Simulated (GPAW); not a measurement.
Entries from a set of simulations; values are calculated unless marked as measured.

**STM contrast on 1T-PdS2 monolayer**

The cell holds 3 atoms: 2 S and 1 Pd. Cell: a = 3.554 Å, b = 3.554 Å, c = 20.491 Å, α = 90.0°, β = 90.0°, γ = 120.0°. Vacuum lies along c.

```xyz
3
Lattice="3.5537 0.0000 0.0000 -1.7768 3.0776 0.0000 0.0000 0.0000 20.4915" Properties=species:S:1:pos:R:3
S     1.7768    1.0259    9.0000
Pd    0.0000    0.0000   10.2457
S     0.0000    2.0517   11.4915
```

| Property | Result |
| --- | --- |
| method | GPAW, PAW setups; slab in vacuum (and 1 further level or step) |
| program | GPAW 26.7.0 |
| settings of one run | mode pw, cutoff 400 eV, PBE, k mesh (9, 9), fermi-dirac smearing, smearing width 0.05 eV, nbands 160, dipole on, probe 6.8 Å, height 3.5 Å, vac 9 Å, STM (-1, 1) V |
| cost | 3 runs, 7.4 min in all on 1 thread of Arm Neoverse V2, shared host (the runs of this entry) |
| notes | The images are of Tersoff-Hamann type: an s-wave tip, no tip-sample forces, heights closer than in a microscope. The layer’s cell and atoms come from the relaxation; spin-orbit coupling and temperature are left out. |
| work function, both faces (Fermi level placed in the gap by the smearing) | 5.73 eV |
| ionisation energy from the upper face (highest filled level on the mesh) | 6.35 eV |
| electron affinity from the upper face (lowest empty Kohn-Sham level on the mesh) | 5.12 eV |
| dipole along the normal | -1.7e-4 e Å |
| corrugation at -1 V | 0.224 Å |
| corrugation at 1 V | 0.136 Å |

The corrugation at constant current is largest at -1 V, where the tip height varies by 0.22 Å over the cell. Negative sample bias images filled states, positive bias empty ones. The levels nearest the Fermi level on the mesh lie 1.23 eV apart, so the slab is gapped there: the smearing puts the Fermi level inside the gap, and from either face the ionisation energy is the work function plus 0.62 eV. Both are Kohn-Sham levels on the mesh, and semilocal gaps are too small, so the affinity tends to come out too large and the ionisation energy too small.

[Logs are printed without paths, hosts, clocks, repeated set-up lines and the standing remarks that a program may print on its own settings, such as how far it seeks lower states.]

[Hosts, paths, dates, database ids (printed as entryN), source tags and the programs' standing remarks are cut or masked in the printed files.]
